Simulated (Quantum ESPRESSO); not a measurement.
# MgS (Niningerite): phonons by linear response, part 2 of 5

Wanted: phonon bands, density of states and zone-centre response of MgS (Niningerite).

Quantum ESPRESSO 7.5; DFT LDA, scalar-relativistic, plane waves, PseudoDojo norm-conserving pseudopotentials.

So far. Step 2 (A probe with smearing): A gap of 2.6 eV opens on this mesh, so the crystal is taken as an insulator; the start stands at -3.1 GPa. Step 4 (Ground state): The cell stands at -0.0030 GPa, close enough for phonons.

## 5. Phonons on a q mesh

Linear response treats each wavevector in the unit cell, with no supercell; the 4×4×4 mesh fixes the range of the force constants to be had.

ph.in reads:

```
phonons
&inputph
   prefix = 'x'
   outdir = './tmp'
   fildyn = 'x.dyn'
   tr2_ph = 1.0d-18
   epsil = .true.
   ldisp = .true.
   nq1 = 4
   nq2 = 4
   nq3 = 4
/
```

Started as:

```bash
> OMP_NUM_THREADS=1 mpirun -n 4 ph.x -nk 4 -in ph.in > ph.out
```

Numbers of over 12 decimals in the logs are rounded to 6 here.

What it wrote:

```text
[banners, grids, parts of the stress and lines that vanish by symmetry left out]
[banner, memory and clock lines left out]
Program PHONON v.7.5

[...]
Exchange-correlation= PW
                           (   1   4   0   0   0   0   0)
[...]
(   8 q-points):
[...]
kinetic-energy cut-off    =      92.0000  Ry
     charge density cut-off    =     368.0000  Ry
     convergence threshold     =      1.0E-18
[...]
Exchange-correlation= PW
                           (   1   4   0   0   0   0   0)
[...]
q = (   0.0000000   0.0000000   0.0000000 )
     49 Sym.Ops. (with q -> -q+G )
     G cutoff =  438.3117  (  27317 G-vectors)     FFT grid: ( 45, 45, 45)
     number of k points=    29
[...]
Mode symmetry, O_h (m-3m)  point group:
[...]
Dielectric constant
[...]
End of electric fields calculation
          Dielectric constant in cartesian axis
          (       5.647373184       0.000000000       0.000000000 )
          (       0.000000000       5.647373184      -0.000000000 )
          (      -0.000000000       0.000000000       5.647373184 )
          Effective charges (d Force / dE) in cartesian axis without acoustic sum rule applied (asr)
           atom    1  Mg    Mean Z*:        2.30172
      Ex  (        2.30172       -0.00000        0.00000 )
      Ey  (       -0.00000        2.30172        0.00000 )
      Ez  (       -0.00000        0.00000        2.30172 )
           atom    2  S     Mean Z*:       -2.31409
      Ex  (       -2.31409        0.00000        0.00000 )
      Ey  (        0.00000       -2.31409       -0.00000 )
      Ez  (        0.00000       -0.00000       -2.31409 )
          Effective charges Sum: Mean:       -0.01238
[...]
Effective charges (d Force / dE) in cartesian axis with asr applied:
           atom    1  Mg    Mean Z*:        2.30790
[...]
atom    2  S     Mean Z*:       -2.30790
[...]
Representation #   1 modes #   1   2   3
[...]
End of self-consistent calculation
     Convergence has been achieved
     Representation #   2 modes #   4   5   6
[...]
End of self-consistent calculation
     Convergence has been achieved
[...]
Dielectric constant in cartesian axis
          (       5.647373184       0.000000000       0.000000000 )
          (       0.000000000       5.647373184      -0.000000000 )
          (      -0.000000000       0.000000000       5.647373184 )
          Effective charges (d Force / dE) in cartesian axis without acoustic sum rule applied (asr)
           atom    1  Mg    Mean Z*:        2.30172
      Ex  (        2.30172       -0.00000        0.00000 )
      Ey  (       -0.00000        2.30172        0.00000 )
      Ez  (       -0.00000        0.00000        2.30172 )
           atom    2  S     Mean Z*:       -2.31409
      Ex  (       -2.31409        0.00000        0.00000 )
      Ey  (        0.00000       -2.31409       -0.00000 )
      Ez  (        0.00000       -0.00000       -2.31409 )
          Effective charges Sum: Mean:       -0.01238
[...]
Effective charges (d Force / dE) in cartesian axis with asr applied:
           atom    1  Mg    Mean Z*:        2.30790
[...]
atom    2  S     Mean Z*:       -2.30790
[...]
Effective charges (d P / du) in cartesian axis
[...]
q = (    0.000000000   0.000000000   0.000000000 )
[...]
freq (    1) =       0.081198 [THz] =       2.708459 [cm-1]
     freq (    2) =       0.081198 [THz] =       2.708459 [cm-1]
     freq (    3) =       0.081198 [THz] =       2.708459 [cm-1]
     freq (    4) =       7.538247 [THz] =     251.448862 [cm-1]
     freq (    5) =       7.538247 [THz] =     251.448862 [cm-1]
     freq (    6) =       7.538247 [THz] =     251.448862 [cm-1]
[...]
Mode symmetry, O_h (m-3m)  point group:
     freq (   1-   3) =          2.7  [cm-1]   --> T_1u G_15  G_4- I
     freq (   4-   6) =        251.4  [cm-1]   --> T_1u G_15  G_4- I
[...]
Mode symmetry, C_3v (3m)   point group:
[...]
Representation #   1 mode #   1
[...]
End of self-consistent calculation
     Convergence has been achieved
     Representation #   2 mode #   2
[...]
End of self-consistent calculation
     Convergence has been achieved
     Representation #   3 modes #   3   4
[...]
Convergence has been achieved
     Representation #   4 modes #   5   6
[...]
Convergence has been achieved
[...]
q = (   -0.176776695   0.176776695  -0.176776695 )
[...]
freq (    1) =       3.546754 [THz] =     118.306974 [cm-1]
     freq (    2) =       3.546754 [THz] =     118.306974 [cm-1]
     freq (    3) =       5.908723 [THz] =     197.093797 [cm-1]
     freq (    4) =       7.199854 [THz] =     240.161283 [cm-1]
     freq (    5) =       7.199854 [THz] =     240.161283 [cm-1]
     freq (    6) =      11.826967 [THz] =     394.505164 [cm-1]
[...]
Mode symmetry, C_3v (3m)   point group:
     freq (   1-   2) =        118.3  [cm-1]   --> E    L_3
     freq (   3-   3) =        197.1  [cm-1]   --> A_1  L_1
     freq (   4-   5) =        240.2  [cm-1]   --> E    L_3
     freq (   6-   6) =        394.5  [cm-1]   --> A_1  L_1
[...]
Mode symmetry, D_3d (-3m)  point group:
[...]
Representation #   1 mode #   1
[...]
Convergence has been achieved
     Representation #   2 modes #   2   3
[...]
Convergence has been achieved
     Representation #   3 mode #   4
[...]
Convergence has been achieved
     Representation #   4 modes #   5   6
[...]
Convergence has been achieved
[...]
q = (    0.353553391  -0.353553391   0.353553391 )
[...]
freq (    1) =       5.554562 [THz] =     185.280257 [cm-1]
     freq (    2) =       5.554562 [THz] =     185.280257 [cm-1]
[...]
Mode symmetry, D_3d (-3m)  point group:
     freq (   1-   2) =        185.3  [cm-1]   --> E_g  L_3
     freq (   3-   4) =        210.0  [cm-1]   --> E_u  L_3'
     freq (   5-   5) =        299.4  [cm-1]   --> A_1g L_1
     freq (   6-   6) =        367.6  [cm-1]   --> A_2u L_2'
[...]
Mode symmetry, C_4v (4mm)  point group:
[...]
Convergence has been achieved
[...]
Convergence has been achieved
[...]
Convergence has been achieved
[...]
Convergence has been achieved
[...]
q = (    0.000000000   0.353553391   0.000000000 )
[...]
Mode symmetry, C_4v (4mm)  point group:
     freq (   1-   2) =        108.3  [cm-1]   --> E    G_5 D_5
     freq (   3-   3) =        222.3  [cm-1]   --> A_1  G_1 D_1
     freq (   4-   5) =        265.2  [cm-1]   --> E    G_5 D_5
     freq (   6-   6) =        316.1  [cm-1]   --> A_1  G_1 D_1
[...]
Mode symmetry, C_s (m)     point group:
[...]
q = (    0.530330086  -0.176776695   0.530330086 )
[...]
Mode symmetry, C_s (m)     point group:
     freq (   1-   1) =        153.1  [cm-1]   --> A''
     freq (   2-   2) =        187.8  [cm-1]   --> A'
     freq (   3-   3) =        226.7  [cm-1]   --> A'
     freq (   4-   4) =        251.5  [cm-1]   --> A''
     freq (   5-   5) =        283.2  [cm-1]   --> A'
     freq (   6-   6) =        309.5  [cm-1]   --> A'
[...]
Mode symmetry, C_2v (mm2)  point group:
[...]
q = (    0.353553391   0.000000000   0.353553391 )
[...]
Mode symmetry, C_2v (mm2)  point group:
     freq (   1-   1) =        157.5  [cm-1]   --> B_2  D_4  S_4
     freq (   2-   2) =        188.5  [cm-1]   --> B_1  D_3  S_3
     freq (   3-   3) =        206.6  [cm-1]   --> B_1  D_3  S_3
     freq (   4-   4) =        262.0  [cm-1]   --> A_1  D_1  S_1
     freq (   5-   5) =        281.9  [cm-1]   --> B_2  D_4  S_4
     freq (   6-   6) =        324.2  [cm-1]   --> A_1  D_1  S_1
[...]
Mode symmetry, D_4h(4/mmm) point group:
[...]
Convergence has been achieved
[...]
Convergence has been achieved
[...]
Convergence has been achieved
[...]
Convergence has been achieved
[...]
q = (    0.000000000  -0.707106781   0.000000000 )
[...]
freq (    5) =       8.343317 [THz] =     278.303106 [cm-1]
     freq (    6) =       9.418907 [THz] =     314.180934 [cm-1]
[...]
Mode symmetry, D_4h(4/mmm) point group:
     freq (   1-   2) =        125.0  [cm-1]   --> E_u  X_5' M_5'
     freq (   3-   3) =        185.0  [cm-1]   --> A_2u X_4' M_4'
     freq (   4-   5) =        278.3  [cm-1]   --> E_u  X_5' M_5'
     freq (   6-   6) =        314.2  [cm-1]   --> A_2u X_4' M_4'
[...]
Mode symmetry, D_2d (-42m) point group:
[...]
Representation #   1 mode #   1
[...]
Convergence has been achieved
     Representation #   2 mode #   2
[...]
Convergence has been achieved
     Representation #   3 modes #   3   4
[...]
End of self-consistent calculation
     Convergence has been achieved
     Representation #   4 modes #   5   6
[...]
End of self-consistent calculation
     Convergence has been achieved
[...]
q = (   -0.353553391  -0.707106781   0.000000000 )
[...]
freq (    1) =       5.133766 [THz] =     171.244009 [cm-1]
     freq (    2) =       5.133766 [THz] =     171.244009 [cm-1]
     freq (    3) =       7.185604 [THz] =     239.685934 [cm-1]
     freq (    4) =       7.252467 [THz] =     241.916251 [cm-1]
     freq (    5) =       8.915870 [THz] =     297.401416 [cm-1]
     freq (    6) =       8.915870 [THz] =     297.401416 [cm-1]
[...]
Mode symmetry, D_2d (-42m) point group:
     freq (   1-   2) =        171.2  [cm-1]   --> E    X_5  W_3
     freq (   3-   3) =        239.7  [cm-1]   --> B_2  X_3  W_2
     freq (   4-   4) =        241.9  [cm-1]   --> A_1  X_1  W_1
     freq (   5-   6) =        297.4  [cm-1]   --> E    X_5  W_3
```

It took 58 min on 4 MPI ranks of Intel Xeon at 2.70GHz, shared host.

This step gave:

| Quantity | Value |
| --- | --- |
| miss of the charge sum rule | 0.01237 e |
| largest acoustic frequency at the zone centre before the sum rule | 2.71 cm⁻¹ |
| highest optical zone-centre mode (no LO-TO term) | 251.4 cm⁻¹ |
| lowest optical zone-centre mode | 251.4 cm⁻¹ |
| mean high-frequency dielectric constant | 5.647 |
| largest Born charge in size (third of the trace) | 2.314 e |
| lowest mode on the q mesh (acoustic ones at the zone centre apart) | 108.3 cm⁻¹ |

Frequencies (cm⁻¹) at each irreducible wavevector; negative means imaginary. Frequencies by wavevector:

```
  q (fractions)  star  mode 1  mode 2  mode 3  mode 4  mode 5  mode 6
          0 0 0     1    2.71    2.71    2.71   251.4   251.4   251.4
       0 0 0.25     8   118.3   118.3   197.1   240.2   240.2   394.5
       0 0 -0.5     4   185.3   185.3     210     210   299.4   367.6
    0 0.25 0.25     6   108.3   108.3   222.3   265.2   265.2   316.1
    0 0.25 -0.5    24   153.1   187.8   226.7   251.5   283.2   309.5
   0 0.25 -0.25    12   157.5   188.4   206.6     262   281.9   324.2
    0 -0.5 -0.5     3     125     125     185   278.3   278.3   314.2
0.25 -0.5 -0.25     6   171.2   171.2   239.7   241.9   297.4   297.4
```

Born charge (rows field, columns displacement), before the sum rule (e), principal values of the symmetric part by kind of site:

```
atom  atoms with these values    low  middle   high   mean
 Mg1                        1   2.30    2.30   2.30   2.30
  S2                        1  -2.31   -2.31  -2.31  -2.31
```

In full for S2:

```
-2.31  0.00  0.00
 0.00 -2.31  0.00
 0.00  0.00 -2.31
```

High-frequency dielectric tensor:

```
5.65 0.00 0.00
0.00 5.65 0.00
0.00 0.00 5.65
```

The acoustic modes at Γ come out as far as 2.7 cm⁻¹ from zero, where they should vanish, a small numerical error; the Born charges miss their sum rule by 0.012 e, which is good.

## 6. Force constants in real space

The dynamical matrices of the mesh are Fourier-transformed to force constants in real space, after the long-range dipole part is taken out.

q2r.in reads:

```
&input
   fildyn = 'x.dyn'
   zasr = 'simple'
   flfrc = 'x.fc'
/
```

Started as:

```bash
> q2r.x < q2r.in > q2r.out
```

What it wrote:

```text
[banners, grids, parts of the stress and lines that vanish by symmetry left out]
[banner, memory and clock lines left out]
Program Q2R v.7.5

  reading grid info from file x.dyn0

  reading force constants from file x.dyn1
 macroscopic fields = T
   5.64737   0.00000  -0.00000
   0.00000   5.64737   0.00000
[...]
na=            1
[...]
na=            2
[...]
0.00000  -2.31409  -0.00000
   0.00000  -0.00000  -2.31409
  alpha Ewald:    1.191064
  nqs=            1
 q=   0.00000000  0.00000000  0.00000000
  reading force constants from file x.dyn2
  alpha Ewald:    1.191064
  nqs=            8
 q=  -0.17677670  0.17677670 -0.17677670
[...]
reading force constants from file x.dyn7
  alpha Ewald:    1.191064
  nqs=            3
[...]
reading force constants from file x.dyn8
  alpha Ewald:    1.191064
  nqs=            6
[...]
q=  -0.70710678 -0.35355339  0.00000000
 q=  -0.00000000 -0.35355339 -0.70710678

      q-space grid ok, #points =   64

      fft-check warning: sum of imaginary terms = 2.840407E-09
```

Run time: 0.78 s. Hardware: 1 thread.

## 7. Interpolated phonon bands

From the force constants any wavevector is cheap; points of the mesh come back as solved, but for the sum rule and, in polar crystals, the LO-TO term at Γ; the rest is interpolation.

matdyn.in reads:

```
&input
   asr = 'simple'
   flfrc = 'x.fc'
   flfrq = 'x.freq'
   flvec = 'x.modes'
   q_in_band_form = .true.
   q_in_cryst_coord = .true.
/
8
  0.0000000   0.0000000   0.0000000  12  ! GAMMA
 -0.0000000   0.5000000   0.5000000  12  ! X
 -0.0000000   0.6250000   0.3750000   1  ! U
 -0.3750000   0.3750000  -0.0000000  12  ! K
  0.0000000   0.0000000   0.0000000  12  ! GAMMA
  0.0000000   0.5000000   0.0000000  12  ! L
 -0.2500000   0.5000000   0.2500000  12  ! W
 -0.0000000   0.5000000   0.5000000   1  ! X
```

Started as:

```bash
> matdyn.x -in matdyn.in > matdyn.out
```

What it wrote:

```text
[banner, memory and clock lines left out]
Program MATDYN v.7.5

 mass for atomic type   1 not given; uses mass from file x.fc
 mass for atomic type   2 not given; uses mass from file x.fc
```

It took 0.78 s on 1 thread.

Read from the output:

```yaml
lowest_frequency_on_the_path: 0 cm⁻¹
```

Matdyn.x, sum rule simple. Phonon branches along the path, in cm⁻¹:

```
    point  branch 1  branch 2  branch 3  branch 4  branch 5  branch 6
        Γ         0         0         0       251       251       403
  halfway       108       108       222       265       265       316
        X       125       125       185       278       278       314
  halfway       135       155       185       273       284       312
        U       158       182       214       256       292       304
jump to K       158       182       214       256       292       304
  halfway       133       151       219       220       273       362
        Γ         0         0         0       251       251       403
  halfway       118       118       197       240       240       394
        L       185       185       210       210       299       368
  halfway       178       190       222       251       302       303
        W       171       171       240       242       297       297
  halfway       143       175       184       272       284       309
        X       125       125       185       278       278       314
```

The phonon branches as a text plot (rows in cm⁻¹):

```
    395 |***                       ***********
    378 |   *                    **           ***
    361 |    *                  *                ***
    344 |     *                *                    *
    328 |                     *
    311 |      *   *******                           **     *****
    294 |       * *     ******                   *************
    277 |        *******    ******              *            ****
    260 | *******       **    *   *****        *       *    *
    244 |*      **        **   *   ************      ** ****
    227 |      *  *         *   ***          ****   ****   *
    210 |          *     *   ***                 ****       *
    193 |     *     ****     **  *          *    ******      * **
    176 |               *****  *           *    *  ************
    160 |    *           *   **   *            *           ** *
    143 |              **      **         *   *              ***
    126 |   *    *******        ** *        **                 **
    109 |      **                **      * *
     92 |  * **                   * *     *
     76 |   *                      *    *
     59 |                           *    *
     42 | **                         ** *
     25 | *                          **
      8 |*                             *
         Γ           X  U|K            Γ         L        W     X
```

All branches are real along the path.

## 8. Density of states

Sums over the zone need many more wavevectors than were solved, so the interpolation is sampled on a dense mesh.

matdyn.in reads:

```
&input
   asr = 'simple'
   flfrc = 'x.fc'
   dos = .true.
   fldos = 'x.dos'
   nk1 = 15
   nk2 = 15
   nk3 = 15
   deltaE = 1.0
/
```

Started as:

```bash
> matdyn.x -in matdyn.in > matdyn.out
```

What it wrote:

```text
[banner, memory and clock lines left out]
Program MATDYN v.7.5

 mass for atomic type   1 not given; uses mass from file x.fc
 mass for atomic type   2 not given; uses mass from file x.fc
```

Run time: 4.8 s. Hardware: 1 thread.

This step gave:

| Quantity | Value |
| --- | --- |
| share of modes beyond 3i cm⁻¹ on the dense interpolated mesh | 0 |
| zero-point energy per atom | 42.82 meV |
| heat capacity at 300 K | 22.41 J/(mol atoms K) |
| vibrational entropy at 300 K | 25.00 J/(mol atoms K) |

The phonon density of states has structure finer than the step of the table below, so its rows give means over 20 cm⁻¹, whole bins alone (the curve runs from 0 to 404 cm⁻¹). Peaks (cm⁻¹: height): total 170.0: 0.0334, 182.0: 0.0398, 212.0: 0.0388, 256.0: 0.0432, 290.0: 0.0445, 302.0: 0.0414; Mg 170.0: 0.0183, 182.0: 0.0238, 212.0: 0.0239, 256.0: 0.0223, 290.0: 0.0209, 304.0: 0.0121; S 190.0: 0.0171, 220.0: 0.0207, 266.0: 0.0216, 290.0: 0.0237, 300.0: 0.0301.

Tetrahedra. The phonon density of states by wavenumber; means over each step; values in 1/cm⁻¹/cell:

```
wavenumber (cm⁻¹)    total       Mg        S
               20   4.3e-5   1.8e-5   2.4e-5
               40   3.5e-4   1.5e-4   2.0e-4
               60  0.00100   4.3e-4   5.7e-4
               80  0.00213   9.2e-4  0.00121
              100  0.00428  0.00191  0.00238
              120   0.0105  0.00520  0.00532
              140   0.0195   0.0103  0.00926
              160   0.0259   0.0140   0.0120
              180   0.0319   0.0174   0.0145
              200   0.0171  0.00940  0.00772
              220   0.0345   0.0166   0.0179
              240   0.0225   0.0111   0.0114
              260   0.0395   0.0197   0.0199
              280   0.0306   0.0142   0.0164
              300   0.0314   0.0103   0.0211
              320  0.00909  0.00508  0.00402
              340  0.00677  0.00473  0.00204
              360  0.00656  0.00470  0.00186
              380  0.00477  0.00308  0.00168
```

Harmonic thermodynamic functions per atom, summed over the density of states scaled to three modes an atom; melting is ignored. Thermodynamic functions:

```
T (K)  F_vib (meV/atom)  S (J/mol-atom/K)  C_V (J/mol-atom/K)
    0             42.82                 0                   0
   50             42.73             0.829               2.771
  100             41.24             5.386               11.24
  200             29.81             16.39               19.77
  300              8.15                25               22.41
  400            -21.32             31.61               23.47
  500            -56.92             36.91               23.98
  600            -97.51             41.31               24.27
  700            -142.3             45.06               24.45
  800            -190.8             48.34               24.56
  900            -242.4             51.23               24.64
 1000            -296.9             53.83                24.7
```

At 300 K the heat capacity has reached 90 % of the Dulong-Petit value.

[end of part 2 of 5]

[Host names and launcher messages were left out of these logs when they were recorded.]

[Logs are printed without paths, hosts, clocks, repeated set-up lines and the standing remarks that a program may print on its own settings, such as how far it seeks lower states.]

[Hosts, paths, dates, database ids (printed as entryN), source tags and the programs' standing remarks are cut or masked in the printed files.]
